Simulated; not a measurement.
# Amorphous As2Se3: valence band and core levels, part 7 of 7

Aim: make a small model of amorphous As2Se3 and see how disorder spreads its core levels and valence spectrum.

DFT, PBE, plane-wave PAW, scalar-relativistic; PAW set soft_1.

So far. Step 7 (Valence states): The largest force component on a free atom is 0.048 eV/Å, a little over the usual target of 0.03 eV/Å. Step 9 (Z+1 stand-in on atom 2): The run ends at a pressure of 2.48 GPa, with forces up to 0.62 eV/Å.

## 10. Z+1 stand-in on atom 3

System of this step: As13Se22. The cell holds 35 atoms: 13 As and 22 Se. Cell: a = 9.924 Å, b = 9.924 Å, c = 9.924 Å, α = 90.0°, β = 90.0°, γ = 90.0°.

The same swap on atom 3.

Input file input.yaml:

```yaml
crystal:
  lattice:
    - [9.9238207262, 0.0, 0.0]
    - [0.0, 9.9238207262, 0.0]
    - [0.0, 0.0, 9.9238207262]
  atoms:
    - { symbol: As, position: [0.5271018033, 1.0823731163, 0.633284243] }
    - { symbol: As, position: [0.27852437, 0.381578572, 0.8253665511] }
    - { symbol: Se, position: [-0.1805945393, 0.9816214858, 0.8926102856] }
    - { symbol: As, position: [0.6108777808, 0.4171291415, 0.4483494884] }
    - { symbol: As, position: [0.1670984003, 0.5573197875, 0.5465815548] }
    - { symbol: As, position: [0.5384613225, 1.037783715, 0.164198711] }
    - { symbol: As, position: [0.0647678471, 0.6572160977, -0.0202317442] }
    - { symbol: As, position: [0.8080423946, 0.7340406971, 0.5723117203] }
    - { symbol: As, position: [0.5486568503, 0.4020127107, 0.0880800545] }
    - { symbol: As, position: [0.0861952402, 0.0398512189, 0.9116326147] }
    - { symbol: As, position: [0.7435738231, 0.2167568461, 0.6301087291] }
    - { symbol: As, position: [0.3456881571, 0.6020946285, 0.7273772732] }
    - { symbol: As, position: [0.2994718803, 0.2277809412, 0.3510682411] }
    - { symbol: As, position: [0.8031871713, 0.6634207867, 0.2262982954] }
    - { symbol: Se, position: [0.7161682454, 0.7336589329, 1.0021772931] }
    - { symbol: Se, position: [-0.0603700791, 1.0728403956, 0.6180477412] }
    - { symbol: Se, position: [0.5709558092, 0.5444969976, 0.6558159743] }
    - { symbol: Se, position: [-0.2380250733, 0.4959714077, -0.014323366] }
    - { symbol: Se, position: [0.2267588775, 0.4848916077, 1.0411134272] }
    - { symbol: Se, position: [0.5033364851, 0.5574226257, 0.2746795036] }
    - { symbol: Se, position: [0.4775339892, 0.9510014008, 0.4075951441] }
    - { symbol: Se, position: [0.2235325517, 0.8374760424, -0.0835237247] }
    - { symbol: Se, position: [0.5751690728, 0.8781666864, 0.7298391563] }
    - { symbol: Se, position: [0.0629231191, 0.4118501617, 0.7137585194] }
    - { symbol: Se, position: [-0.0504254102, 0.1153002919, 0.379896025] }
    - { symbol: Se, position: [0.2381152932, 0.0054215134, 0.4209475372] }
    - { symbol: Se, position: [0.0549361297, 0.7724828037, 0.5920396377] }
    - { symbol: Se, position: [0.7641268155, 0.8696580109, 0.3683387447] }
    - { symbol: Se, position: [0.6829640054, 0.2335450962, 0.2090862414] }
    - { symbol: Se, position: [-0.055416516, 0.021610788, 1.0997885684] }
    - { symbol: Se, position: [0.7113342063, 0.2083725323, 0.8716193907] }
    - { symbol: Se, position: [1.0742321898, 0.3176639911, 0.3351591032] }
    - { symbol: Se, position: [0.0489963164, 0.6993092103, 0.2193595904] }
    - { symbol: Se, position: [0.8440652519, 0.5028551863, 0.4661178941] }
    - { symbol: Se, position: [0.3363254477, 0.1557962691, 0.1144794739] }
kpoints:
  mp_grid: { grid: [2, 2, 2] }
scf:
  occupations: { method: fermi_dirac, width: 0.03 }
  n_extra_bands: 27
hamiltonian:
  xc: pbe
  pseudopotentials: { kind: paw, paw: { folder: soft_1 } }
output:
  forces: true
  stress: true
```

Run with:

```bash
> dft run input.yaml --threads 8 --pin off --max-ram 23552MiB --backend cpu --events-out ev --progress --plain --runs-dir out
```

Numbers of over 12 decimals in the logs are rounded to 6 here.

Log:

```text
[...]
Crystal: 35 atoms, lattice volume = 977.320 Å³
Basis set: ecut = 420 eV, 19093 PW (Γ), exchange–correlation on 144×144×144 points (8 copies of the dense FFT grid, shifted against one another)
Bands: 301, of which v1, the nominal top of the filled ones, is band 274 counted from 1 (273 counted from 0)
Symmetry: 1 space group operations
[...]
k-points: 8
[...]
atom  32  Se     0.04218517     0.01899772    -0.05568650
  atom  33  Se     0.00829261     0.03137308    -0.02600486
  atom  34  Se    -0.00467164     0.04207664     0.02650652
  atom  35  Se    -0.09657961     0.02034874    -0.14947397
  max |Σ_I F_I| component: 5.23e-5 eV/Å
--- Stress (GPa, compression-positive) ---
        2.071830      -0.335075      -0.154494
       -0.335075       2.651973       0.026296
       -0.154494       0.026296       2.654543
  P = ⅓ Tr σ = 2.4594 GPa (24.594 kbar)
[key lines of the parts left out:]
SCF converged after 14 iterations
Free energy (F): -183448.152759 eV
Fermi energy:    6.876982 eV
```

Elapsed: 45 s, on 8 threads of Arm Neoverse V1, shared host; peak memory 9.3 GiB.

This step gave:

* free energy: -183448.1528 eV
* energy at zero smearing: -183448.1411 eV
* smearing term TS: 0.02327 eV
* Fermi energy: 6.877 eV
* pressure: 2.459 GPa

The run ends at a pressure of 2.46 GPa, with forces up to 0.78 eV/Å.

## 11. Shifts from the Z+1 runs

An atom with a screened core hole acts like the next element, so the difference of two such total energies is the shift between the two sites; positive is more bound. Shifts count from the last listed atom of each element.

```csv
atom,region,replaced by,shell meant,free energy (eV),shift (eV)
As1,-,Se,3d,-183448.336,-0.18
As2,-,Se,3d,-183447.996,+0.16
As3,-,Se,3d,-183448.153,+0.00
```

The stand-in's nearest image is 9.9 Å away. The method gives no absolute levels and the same shift for every shell of an atom.

## 12. Summary of results

| Property | Result |
| --- | --- |
| strongest listed peak within 13 eV of the zero, at 1486.7 eV | 1.0 eV binding, mostly Se 4p |
| strongest listed peak within 13 eV of the zero, at 21.2 eV | 1.0 eV binding, mostly Se 4p |
| spread of the As level over the listed sites | 0.34 eV |

Over the listed sites the core levels spread as follows: As 0.34 eV. Among the sites run, the most bound As 3d level is that of As2, bonded to 2 Se and 1 As; the least bound, 0.34 eV shallower, that of As1, bonded to 2 Se and 1 As. With the next element in place the extra electron enters the lowest empty band of the cell, and its attraction to the stand-in enters the order. At 21.2 eV the valence spectrum has its highest listed peaks within 10.5 eV at 1.0 eV (Se 4p), 2.4 eV (Se 4p) and 3.4 eV (Se 4p). At 1486.7 eV the valence spectrum has its highest listed peaks within 17.1 eV at 1.0 eV (Se 4p), 2.5 eV (Se 4p), 3.4 eV (Se 4p), 9.7 eV (mixed, As 4s leading) and 13.2 eV (Se 4s). The shell named is the one with most of the intensity, cross sections included, not always the one with most states there. In the main run, from 1486.7 eV towards hard X-rays the Se 4s share grows by 18 points, as its cross section falls more slowly with photon energy than those of the shells it gains on. The spectra rest on a 2×2×2 mesh, so closely spaced maxima can be ripples of the mesh. The dynamics last under a picosecond in a cell of a few dozen atoms, so the model holds more coordination defects than a real glass, and only a few sites got holes.

[Logs are printed without paths, hosts, clocks, repeated set-up lines and the standing remarks that a program may print on its own settings, such as how far it seeks lower states.]

[Hosts, paths, dates, database ids (printed as entryN), source tags and the programs' standing remarks are cut or masked in the printed files.]

[Maps of the electrostatic potential energy from the program leave out the sawtooth potential of an applied field or a dipole correction, so their vacuum need not be flat; work functions include it.]
